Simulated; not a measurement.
# Simulated STM of Ru(0001)-c(4x2)-Si surface alloy

Wanted: filled- and empty-state images of Ru(0001)-c(4x2)-Si surface alloy.

Main program and level: unnamed code; plane-wave DFT, PBE, built-in PAW, in the first sound run; inputs show where later runs differ.

## (1) Starting point

The cell holds 16 atoms: 15 Ru and 1 Si. Cell: a = 5.400 Å, b = 4.677 Å, c = 23.715 Å, α = 90.0°, β = 90.0°, γ = 90.0°. Vacuum lies along c.

## (2) Relaxation

The structure is relaxed first, because levels and dipoles at a surface follow the positions of the outer atoms.

input.yaml

```yaml
crystal:
  lattice:
    - [5.4, 0.0, 0.0]
    - [0.0, 4.6765371804, 0.0]
    - [0.0, 0.0, 23.7152]
  atoms:
    - { symbol: Ru, position: [0.0, 0.33333333, 0.3584199163] }
    - { symbol: Ru, position: [0.25, 0.83333333, 0.3584199163] }
    - { symbol: Ru, position: [0.5, 0.33333333, 0.3584199163] }
    - { symbol: Ru, position: [0.75, 0.83333333, 0.3584199163] }
    - { symbol: Ru, position: [0.0, 0.0, 0.4485899339] }
    - { symbol: Ru, position: [0.25, 0.5, 0.4485899339] }
    - { symbol: Ru, position: [0.5, 0.0, 0.4485899339] }
    - { symbol: Ru, position: [0.75, 0.5, 0.4485899339] }
    - { symbol: Ru, position: [0.0, 0.33333333, 0.5387599514] }
    - { symbol: Ru, position: [0.25, 0.83333333, 0.5387599514] }
    - { symbol: Ru, position: [0.5, 0.33333333, 0.5387599514] }
    - { symbol: Ru, position: [0.75, 0.83333333, 0.5387599514] }
    - { symbol: Ru, position: [0.0, 0.0, 0.628929969] }
    - { symbol: Ru, position: [0.25, 0.5, 0.628929969] }
    - { symbol: Ru, position: [0.5, 0.0, 0.628929969] }
    - { symbol: Si, position: [0.75, 0.5, 0.6415800837] }
kpoints:
  mp_grid: { grid: [5, 6, 1] }
hamiltonian:
  xc: pbe
scf:
  occupations: { method: fermi_dirac, width: 0.1 }
  convergence: { dr2_threshold: 1.0e-08 }
efield:
  axis: 3
  dipole_correction: true
  ramp_position: 0.97
  ramp_width: 0.06
relax:
  f_tol: 0.015
  max_steps: 90
  constraints: [{ sites: [0, 1, 2, 3, 4, 5, 6, 7] }]
output:
  write_potential: true
  write_density: true
  volumetric_format: npy
```

On the command line:

```console
$ dft run input.yaml --threads 4 --pin off --max-ram 6144MiB --backend cpu --events-out ev --progress --plain --runs-dir out
```

Numbers of over 12 decimals in the logs are rounded to 6 here.

The program printed:

```text
Engine: dft, aarch64-unknown-linux-gnu
Pseudopotentials: kind: paw
Pseudopotential: Ru, paw, valence charge 16, recommended cutoff 420 eV (normal), Ru.paw
Pseudopotential: Si, paw, valence charge 4, recommended cutoff 420 eV (normal), Si.paw
Functional definition: PBE
  parameter kappa = 0.804
  parameter beta = 0.066725
  exchange = pbe_x(kappa = kappa, mu = beta*pi^2/3)
  correlation = pbe_c(beta = beta)
Crystal: 16 atoms, lattice volume = 598.887 Å³
Basis set: ecut = 420 eV, 11671 PW (Γ), exchange–correlation on 80×64×320 points (8 copies of the dense FFT grid, shifted against one another)
Bands: 147, of which v1, the nominal top of the filled ones, is band 122 counted from 1 (121 counted from 0)
Symmetry: 2 space group operations
Space group: Pm (ITA 6), of the structure as read, at distance tolerance 8.4e-5 Å
k-points: 12 of 30 (time reversal used)
Non-local potential: Ru, projectors of the file, l = 0: 3, l = 1: 2, l = 2: 2, l = 3: 1
Non-local potential: Si, projectors of the file, l = 0: 2, l = 1: 2, l = 2: 2
PAW form: soft (Blöchl's): semilocal exchange-correlation on the pseudo side does not see the compensation charge
PAW one-centre angular grid: Ru, 590 points (default); XC on 64 Gauss nodes
PAW one-centre angular grid: Si, 110 points (default); XC on 64 Gauss nodes
Initial density: superposition of atomic densities (neutral atoms: chi_scale 0, normalization atom), corrected by the library's trained network
Initial wavefunctions: pseudopotential atomic-orbital guess
Functional: x = pbe(κ = 0.804, μ = 0.219515), c = pbe(β = 0.066725)
SCF iter   1: F=—  HF=-88809.454682 eV  |F-HF|=—  |Δ(HF+E_count)|=         —  Δρ=8.97e-3  dr2=1.91e0  ethr=1.77e-3  p=0.044 e·Å  D=1.33e-2 V/Å  ΔV_dip=-0.32 eV  dr2_dipole=1.09e-1  V_vac-E_F(+/−)=4.44/4.76 eV  ⟨swp⟩=7.8  Hψ=7317  notcnv=0  defer=1
efield: sawtooth ramp at fractional position 0.9700 (set: `efield.ramp_position`, or a place that a band, a saddle search or an elastic batch's reference lends), width 0.0600; the density the first Hamiltonian is built on has a dipole p = 0.044 e·Å; the dipole correction subtracts the counter field D = 1.33e-2 V/Å, which shifts the + side's vacuum level by -0.32 eV against the − side's; the planar-averaged density in the ramp window peaks in size at 1.1e-5 e/Å³
preconditioner: auto → LDOS  [metal: Δε(μ)=0.041 eV  Ē_g=4.414 eV  σ=0.100 eV  W_gap=0.10  n_scr=126 (ndim 8)  ℏωp=16.9 eV  f_vac=0.570  D(μ)=17.90/eV (n_scr^D=120)  β→1.0]
SCF iter   2: F=—  HF=-88809.426444 eV  |F-HF|=—  |Δ(HF+E_count)|=   2.82e-2  Δρ=3.48e-3  dr2=1.03e-1  ethr=7.84e-4  p=0.028 e·Å  D=8.38e-3 V/Å  ΔV_dip=-0.20 eV  dr2_dipole=1.01e-3  V_vac-E_F(+/−)=4.78/4.97 eV  ⟨swp⟩=1.9  Hψ=2081  notcnv=0  defer=1
SCF iter   3: F=—  HF=-88809.417520 eV  |F-HF|=—  |Δ(HF+E_count)|=   8.92e-3  Δρ=9.73e-4  dr2=8.20e-3  ethr=4.23e-5  p=0.035 e·Å  D=1.05e-2 V/Å  ΔV_dip=-0.25 eV  dr2_dipole=1.28e-5  V_vac-E_F(+/−)=4.79/5.03 eV  ⟨swp⟩=2.0  Hψ=2520  notcnv=0  defer=1
SCF iter   4: F=—  HF=-88809.416715 eV  |F-HF|=—  |Δ(HF+E_count)|=   8.05e-4  Δρ=2.29e-4  dr2=9.22e-4  ethr=3.36e-6  p=0.034 e·Å  D=1.03e-2 V/Å  ΔV_dip=-0.24 eV  dr2_dipole=5.84e-6  V_vac-E_F(+/−)=4.80/5.05 eV  ⟨swp⟩=2.0  Hψ=2543  notcnv=0  defer=1
SCF iter   5: F=—  HF=-88809.416620 eV  |F-HF|=—  |Δ(HF+E_count)|=   9.55e-5  Δρ=7.95e-5  dr2=1.35e-4  ethr=3.78e-7  p=0.035 e·Å  D=1.06e-2 V/Å  ΔV_dip=-0.25 eV  dr2_dipole=7.07e-6  V_vac-E_F(+/−)=4.81/5.06 eV  ⟨swp⟩=3.2  Hψ=3308  notcnv=0  defer=1
SCF iter   6: F=—  HF=-88809.416604 eV  |F-HF|=—  |Δ(HF+E_count)|=   1.54e-5  Δρ=3.60e-5  dr2=1.43e-5  ethr=5.55e-8  p=0.036 e·Å  D=1.08e-2 V/Å  ΔV_dip=-0.26 eV  dr2_dipole=1.10e-6  V_vac-E_F(+/−)=4.81/5.07 eV  ⟨swp⟩=2.0  Hψ=2521  notcnv=0  defer=1
SCF iter   7: F=—  HF=-88809.416656 eV  |F-HF|=—  |Δ(HF+E_count)|=   5.17e-5  Δρ=1.44e-5  dr2=2.85e-6  ethr=5.88e-9  p=0.036 e·Å  D=1.08e-2 V/Å  ΔV_dip=-0.26 eV  dr2_dipole=2.50e-8  V_vac-E_F(+/−)=4.82/5.07 eV  ⟨swp⟩=3.0  Hψ=3290  notcnv=0  defer=1
SCF iter   8: F=—  HF=-88809.416657 eV  |F-HF|=—  |Δ(HF+E_count)|=   1.44e-6  Δρ=6.47e-6  dr2=1.78e-7  ethr=1.17e-9  p=0.036 e·Å  D=1.09e-2 V/Å  ΔV_dip=-0.26 eV  dr2_dipole=4.77e-10  V_vac-E_F(+/−)=4.82/5.08 eV  ⟨swp⟩=2.5  Hψ=2792  notcnv=0  defer=1
SCF iter   9: F=—  HF=-88809.416659 eV  |F-HF|=—  |Δ(HF+E_count)|=   1.17e-6  Δρ=1.42e-6  dr2=2.65e-8  ethr=7.28e-11  p=0.036 e·Å  D=1.09e-2 V/Å  ΔV_dip=-0.26 eV  dr2_dipole=3.36e-10  V_vac-E_F(+/−)=4.82/5.08 eV  ⟨swp⟩=3.4  Hψ=3688  notcnv=0  defer=1
SCF iter  10: F=-88809.416659 eV  HF=-88809.416659 eV  |F-HF|=1.39e-8  |Δ(HF+E_count)|=   4.48e-8  Δρ=5.16e-7  dr2=2.63e-9  ethr=4.10e-12  p=0.036 e·Å  D=1.09e-2 V/Å  ΔV_dip=-0.26 eV  dr2_dipole=9.68e-11  V_vac-E_F(+/−)=4.82/5.08 eV  ⟨swp⟩=10.0  Hψ=12376  notcnv=0
SCF 1 converged in 10 iterations: F = -88809.416659 eV  dr2 = 2.63e-9
  greatest PAW one-centre occupation: 0.998 electrons in one spin orbital (limit 2), on the Ru atom at site 14 (counted from 0), in its partial waves of l = 0
relax step   1: F+E_penalty+E_count = -88809.41665869 eV  Δ(F+E_penalty+E_count) = +0.000e0 eV  max|allowed force component| = 1.171e0 eV/Å  Δτ_max = 0.0000 Å  (10 SCF iters, accepted)
Initial density: handed on by an earlier stage of this run
Initial wavefunctions: those handed on with the density
iter 1 solved again at ethr=5.51e-5 eV; its pass at ethr=3.10e-3 eV (dr2=1.34e-1 eV) is discarded
SCF iter   1: F=—  HF=-88809.632841 eV  |F-HF|=—  |Δ(HF+E_count)|=         —  Δρ=2.85e-3  dr2=1.61e-1  ethr=5.51e-5  p=0.036 e·Å  D=1.09e-2 V/Å  ΔV_dip=-0.26 eV  dr2_dipole=6.13e-3  V_vac-E_F(+/−)=4.82/5.08 eV  ⟨swp⟩=2.0  Hψ=6364  notcnv=0  defer=2
efield: sawtooth ramp at fractional position 0.9700 (set: `efield.ramp_position`, or a place that a band, a saddle search or an elastic batch's reference lends), width 0.0600; the density the first Hamiltonian is built on has a dipole p = 0.036 e·Å; the dipole correction subtracts the counter field D = 1.09e-2 V/Å, which shifts the + side's vacuum level by -0.26 eV against the − side's; the planar-averaged density in the ramp window peaks in size at 2.4e-6 e/Å³
preconditioner: auto → LDOS  [metal: Δε(μ)=0.007 eV  Ē_g=4.449 eV  σ=0.100 eV  W_gap=0.02  n_scr=126 (ndim 8)  ℏωp=16.9 eV  f_vac=0.571  D(μ)=18.34/eV (n_scr^D=126)  β→1.0]
SCF iter   2: F=—  HF=-88809.633111 eV  |F-HF|=—  |Δ(HF+E_count)|=   2.71e-4  Δρ=2.22e-3  dr2=8.78e-2  ethr=5.51e-5  p=0.039 e·Å  D=1.18e-2 V/Å  ΔV_dip=-0.28 eV  dr2_dipole=2.09e-3  V_vac-E_F(+/−)=4.79/5.07 eV  ⟨swp⟩=2.2  Hψ=2770  notcnv=0  defer=2
[...]
SCF iter   9: F=-88809.649196 eV  HF=-88809.649196 eV  |F-HF|=4.03e-8  |Δ(HF+E_count)|=   1.74e-7  Δρ=9.16e-7  dr2=6.13e-9  ethr=4.10e-12  p=0.038 e·Å  D=1.14e-2 V/Å  ΔV_dip=-0.27 eV  dr2_dipole=9.95e-11  V_vac-E_F(+/−)=4.81/5.08 eV  ⟨swp⟩=10.9  Hψ=13152  notcnv=0
SCF 3 converged in 9 iterations: F = -88809.649196 eV  dr2 = 6.13e-9
relax step   3: F+E_penalty+E_count = -88809.64919558 eV  Δ(F+E_penalty+E_count) = -3.236e-2 eV  max|allowed force component| = 9.313e-2 eV/Å  Δτ_max = 0.1368 Å  (9 SCF iters, accepted)
[...]
relax step   4: F+E_penalty+E_count = -88809.65071017 eV  Δ(F+E_penalty+E_count) = -1.515e-3 eV  max|allowed force component| = 2.599e-2 eV/Å  Δτ_max = 0.0152 Å  (8 SCF iters, accepted)
SCF iter   1: F=—  HF=-88809.650835 eV  |F-HF|=—  |Δ(HF+E_count)|=         —  Δρ=2.03e-4  dr2=9.66e-4  ethr=3.68e-6  p=0.037 e·Å  D=1.12e-2 V/Å  ΔV_dip=-0.27 eV  dr2_dipole=2.58e-4  V_vac-E_F(+/−)=4.82/5.08 eV  ⟨swp⟩=2.0  Hψ=2410  notcnv=0  defer=2
efield: sawtooth ramp at fractional position 0.9700 (set: `efield.ramp_position`, or a place that a band, a saddle search or an elastic batch's reference lends), width 0.0600; the density the first Hamiltonian is built on has a dipole p = 0.037 e·Å; the dipole correction subtracts the counter field D = 1.12e-2 V/Å, which shifts the + side's vacuum level by -0.27 eV against the − side's; the planar-averaged density in the ramp window peaks in size at 2.6e-6 e/Å³
preconditioner: auto → LDOS  [metal: Δε(μ)=0.019 eV  Ē_g=4.466 eV  σ=0.100 eV  W_gap=0.05  n_scr=126 (ndim 8)  ℏωp=16.9 eV  f_vac=0.573  D(μ)=18.41/eV (n_scr^D=126)  β→1.0]
SCF iter   2: F=—  HF=-88809.650808 eV  |F-HF|=—  |Δ(HF+E_count)|=   2.68e-5  Δρ=8.94e-5  dr2=5.48e-5  ethr=3.96e-7  p=0.037 e·Å  D=1.12e-2 V/Å  ΔV_dip=-0.27 eV  dr2_dipole=4.84e-7  V_vac-E_F(+/−)=4.82/5.08 eV  ⟨swp⟩=2.2  Hψ=2707  notcnv=0  defer=2
SCF iter   3: F=—  HF=-88809.650815 eV  |F-HF|=—  |Δ(HF+E_count)|=   7.03e-6  Δρ=4.51e-5  dr2=1.92e-5  ethr=2.25e-8  p=0.037 e·Å  D=1.13e-2 V/Å  ΔV_dip=-0.27 eV  dr2_dipole=8.50e-9  V_vac-E_F(+/−)=4.82/5.08 eV  ⟨swp⟩=3.3  Hψ=4010  notcnv=0  defer=2
SCF iter   4: F=—  HF=-88809.650830 eV  |F-HF|=—  |Δ(HF+E_count)|=   1.54e-5  Δρ=8.90e-6  dr2=4.68e-7  ethr=7.86e-9  p=0.037 e·Å  D=1.12e-2 V/Å  ΔV_dip=-0.27 eV  dr2_dipole=1.15e-10  V_vac-E_F(+/−)=4.82/5.08 eV  ⟨swp⟩=2.4  Hψ=2545  notcnv=0  defer=2
SCF iter   5: F=—  HF=-88809.650830 eV  |F-HF|=—  |Δ(HF+E_count)|=   1.17e-7  Δρ=2.39e-6  dr2=3.47e-8  ethr=1.92e-10  p=0.037 e·Å  D=1.12e-2 V/Å  ΔV_dip=-0.27 eV  dr2_dipole=1.45e-10  V_vac-E_F(+/−)=4.82/5.08 eV  ⟨swp⟩=3.2  Hψ=3868  notcnv=0  defer=2
SCF iter   6: F=-88809.650831 eV  HF=-88809.650831 eV  |F-HF|=8.27e-8  |Δ(HF+E_count)|=   2.84e-7  Δρ=9.05e-7  dr2=4.89e-9  ethr=4.10e-12  p=0.037 e·Å  D=1.12e-2 V/Å  ΔV_dip=-0.27 eV  dr2_dipole=1.88e-14  V_vac-E_F(+/−)=4.82/5.08 eV  ⟨swp⟩=10.7  Hψ=13036  notcnv=0
SCF 5 converged in 6 iterations: F = -88809.650831 eV  dr2 = 4.89e-9
relax step   5: F+E_penalty+E_count = -88809.65083061 eV  Δ(F+E_penalty+E_count) = -1.204e-4 eV  max|allowed force component| = 8.136e-3 eV/Å  Δτ_max = 0.0037 Å  (6 SCF iters, accepted)
NSCF: frozen V_eff on 12 k-points
the band table was solved once a step of the walk had ended and its energy, with any forces and stress, was formed, with the checks that follow a solve (7089 applications of the Hamiltonian). They found nothing against the state; the energy, forces and stress were not computed again (output.eigenvalues in the input reference)
WARN: The input density's exchange-correlation potential varies sharply where the density is thin. Do not read a vacuum level from v_tot or v_xc, or from such a field of the output density. On a cell that repeats whose density bears no net charge and no dipole along the vacuum's axis use v_es (v_loc + v_h of the components); under efield.dipole_correction with no amplitude use v_es + v_field, which holds any external [...]
SCF converged after 6 iterations
Free energy (F): -88809.650831 eV
Harris-Foulkes:  -88809.650831 eV  (|F-HF|=8.27e-8)
Internal energy: -88809.045199 eV  (E = F + TS)
E sigma→0 (E₀):  -88809.348015 eV
Entropy (-TS):   -0.605632 eV (-37.852 meV/atom)
Fermi energy:    5.162318 eV
Dipole field:    D = 0.011242 V/Å  (p = 0.037208 e·Å, saw-weighted, corrected)
Work function:   Φ+ = 4.8162 eV   Φ− = 5.0828 eV
Levels:          The Fermi level and band energies are counted from a zero that moves with the ramp; work functions are not
--- Per-component energies (eV) ---
  E_band       = -5162.171476
  E_kinetic    = 7742.111721
  E_local      = -381323.712514  (includes V_loc(G=0)·N_el)
  E_nonlocal   = 5178.856125
  E_hartree    = 185095.885150
  E_xc         = -2902.390107
  E_vxc        = -3619.843478  (∫ρ·V_xc dr)
  E_paw        = -52426.535336  (= ΣΔE_a)
  E_vpaw       = -3332.195405  (= ΣTr[D̂ρ^β])
  E_aug_tail   = -0.002883  (compensation charges beyond the density's cutoff)
  E_efield     = 0.000209  (sawtooth field / dipole correction)
  E_vefield    = 0.849512  (∫n·V_field dr)
  E_ewald      = 149826.742436
  E_smearing   = -0.605632  (= −TS)
  E_closure    = 0.000000  (closes the sum)
  Σ components = -88809.650831   (vs F -88809.650831, Δ=0.00e0)
--- Forces (eV/Å), atoms counted from 1 ---
  atom   1  Ru    -0.08387734    -0.01710184     0.44306310
  atom   2  Ru     0.00000000    -0.10657378     0.67547259
  atom   3  Ru     0.08387734    -0.01710184     0.44306310
  atom   4  Ru     0.00000000     0.10989266     0.54111120
  atom   5  Ru     0.09915310    -0.08187673    -0.59317691
  atom   6  Ru     0.00000000     0.18641577    -0.60426776
  atom   7  Ru    -0.09915310    -0.08187673    -0.59317691
  atom   8  Ru     0.00000000     0.00551424    -0.31013890
  atom   9  Ru     0.00115660     0.00136579     0.00198582
  atom  10  Ru     0.00000000     0.00064978    -0.00304641
  atom  11  Ru    -0.00115660     0.00136579     0.00198582
  atom  12  Ru     0.00000000    -0.00357386    -0.00094846
  atom  13  Ru     0.00326613     0.00582612    -0.00470945
  atom  14  Ru     0.00000000    -0.00813560     0.00755429
  atom  15  Ru    -0.00326613     0.00582612    -0.00470945
  atom  16  Si     0.00000000    -0.00059690    -0.00001300
  max |Σ_I F_I| component: 4.87e-5 eV/Å
--- Band table (eV; the first three rows and the last of 12) ---
  k-point 0: bands = [... 118 lower, 5.0307, 5.0956, 5.1103, 5.2949, 5.4302, 5.5095, 5.5582, 5.7131, ... 21 higher]
  k-point 1: bands = [... 118 lower, 4.9085, 5.0230, 5.1753, 5.3102, 5.4153, 5.5526, 5.6569, 5.7017, ... 21 higher]
  k-point 2: bands = [... 118 lower, 5.0091, 5.1560, 5.2798, 5.4320, 5.4533, 5.5381, 5.5578, 5.7100, ... 21 higher]
  k-point 11: bands = [... 118 lower, 4.8062, 4.8644, 4.9820, 5.1452, 5.1553, 5.2877, 5.3605, 5.5729, ... 21 higher]
--- Relaxed structure (5 steps of the walk, 5 accepted, 0 SCFs on fresh bases) ---
  F+E_penalty+E_count = -88809.65083061 eV   max|allowed force component| = 8.136e-3 eV/Å
  atoms:
    - { symbol: Ru, position: [0.0, 0.33333333, 0.358420] }
    - { symbol: Ru, position: [0.25, 0.83333333, 0.358420] }
    - { symbol: Ru, position: [0.5, 0.33333333, 0.358420] }
    - { symbol: Ru, position: [0.750000, 0.83333333, 0.358420] }
    - { symbol: Ru, position: [0.0, 0.0, 0.4485899339] }
    - { symbol: Ru, position: [0.25, 0.5, 0.4485899339] }
    - { symbol: Ru, position: [0.5, 0.0, 0.4485899339] }
    - { symbol: Ru, position: [0.750000, 0.5, 0.4485899339] }
    - { symbol: Ru, position: [-0.0020491, 0.331014, 0.538845] }
    - { symbol: Ru, position: [0.25, 0.833556, 0.540191] }
    - { symbol: Ru, position: [0.502049, 0.331014, 0.538845] }
    - { symbol: Ru, position: [0.750000, 0.833547, 0.538128] }
    - { symbol: Ru, position: [-0.00401972, 0.000126669, 0.628560] }
    - { symbol: Ru, position: [0.25, 0.500460, 0.627784] }
    - { symbol: Ru, position: [0.504020, 0.000126669, 0.628560] }
    - { symbol: Si, position: [0.750000, 0.502609, 0.627997] }
```

Wall time 3.2 min (4 threads of Arm Neoverse V1, shared host); peak memory 2.1 GiB; 12 min of CPU time.

The steps of the relaxation:

| step | energy less that of the first step (eV) | largest force component (eV/Å) |
| --- | --- | --- |
| 1 | 0.0000 | 1.1706 |
| 2 | -0.2002 | 0.5033 |
| 3 | -0.2325 | 0.0931 |
| 4 | -0.2341 | 0.0260 |
| 5 | -0.2342 | 0.0081 |

Forces are held to the 2 operations that the run works with; a distortion that breaks them can't arise in this run.

The atoms that moved most (Å):

| atom | dx | dy | dz | length |
| --- | --- | --- | --- | --- |
| Si16 | 0.000 | 0.012 | -0.322 | 0.322 |
| Ru10 | 0.000 | 0.001 | 0.034 | 0.034 |
| Ru14 | 0.000 | 0.002 | -0.027 | 0.027 |
| Ru13 | -0.022 | 0.001 | -0.009 | 0.023 |
| Ru15 | 0.022 | 0.001 | -0.009 | 0.023 |
| Ru9 | -0.011 | -0.011 | 0.002 | 0.016 |
| Ru11 | 0.011 | -0.011 | 0.002 | 0.016 |
| Ru12 | 0.000 | 0.001 | -0.015 | 0.015 |

Numbers from this step:

```
energy at zero smearing        : -88809.3480 eV
work function, upper face      : 4.816 eV
work function, lower face      : 5.083 eV
dipole along the normal        : 0.03721 e·Å
step between the vacuum levels : -0.2666 eV
```

The relaxation took 5 steps and lowered the energy by 0.23 eV; the largest force on the free atoms ends at 0.0081 eV/Å.

The work function of the upper face is 4.82 eV.

(Part 1 of 3 ends here.)

[Logs are printed without paths, hosts, clocks, repeated set-up lines and the standing remarks that a program may print on its own settings, such as how far it seeks lower states.]

[Hosts, paths, dates, database ids (printed as entryN), source tags and the programs' standing remarks are cut or masked in the printed files.]
